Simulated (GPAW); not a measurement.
Entries from a set of simulations; values are calculated unless marked as measured.

## The basis that the transmission of a Ru chain with two Na atoms in line needs

The cell holds 16 atoms: 14 Ru and 2 Na. Its edges and angles: a = 9.000 Å, b = 9.000 Å, c = 37.871 Å, α = 90.0°, β = 90.0°, γ = 90.0°. Regions: left lead, 7 atoms (7 Ru); channel, 2 atoms (2 Na); right lead, 7 atoms (7 Ru). Vacuum lies along a and b. The structure is stacked along c, and the current runs across the ab planes.

- method: GPAW LCAO, PAW setups; Landauer transmission from Green's functions with principal layers (ASE), zero bias (and 1 further level or step)
- program: GPAW 26.7.0
- settings of one run: DZP basis, PBE, grid spacing 0.2 Å, smearing width 0.1 eV, energies (-3, 3, 0.075) eV, broadening 0.0001 eV, 1×1×2 SCF mesh, 10 k-points along the leads, period 11.25 Å, temperature 77 K, bias (0.1, 0.2, 0.5, 1, 1.5, 2) V
- cost: 6 runs, 52 min in all on 1 thread of Arm Neoverse N1, shared host (the runs of this entry)
- notes: The geometry was built from estimated bond lengths and not relaxed, so the numbers describe this model structure. The run had no spin polarisation, so a magnetic state, which chains and small molecules with open shells often have, wasn’t tested. The currents use the zero-bias T(E) throughout, which holds only while the bias is small against the distance to the nearest feature.
- conductance: 0.904 G₀
- transmission at the Fermi level, mean of the spins: 0.905
- thermopower: about 0 (under 1.5 μV/K)
- open channels of the lead there: 6

In the dzp basis the junction conducts 0.904 G₀ at 77 K, with T = 0.905 a spin at the Fermi level; the sz basis reaches that conductance within 10 %. The scatterer reflects about 85 % of the incoming channels at the Fermi level.

[Hosts, paths, dates, database ids (printed as entryN), source tags and the programs' standing remarks are cut or masked in the printed files.]
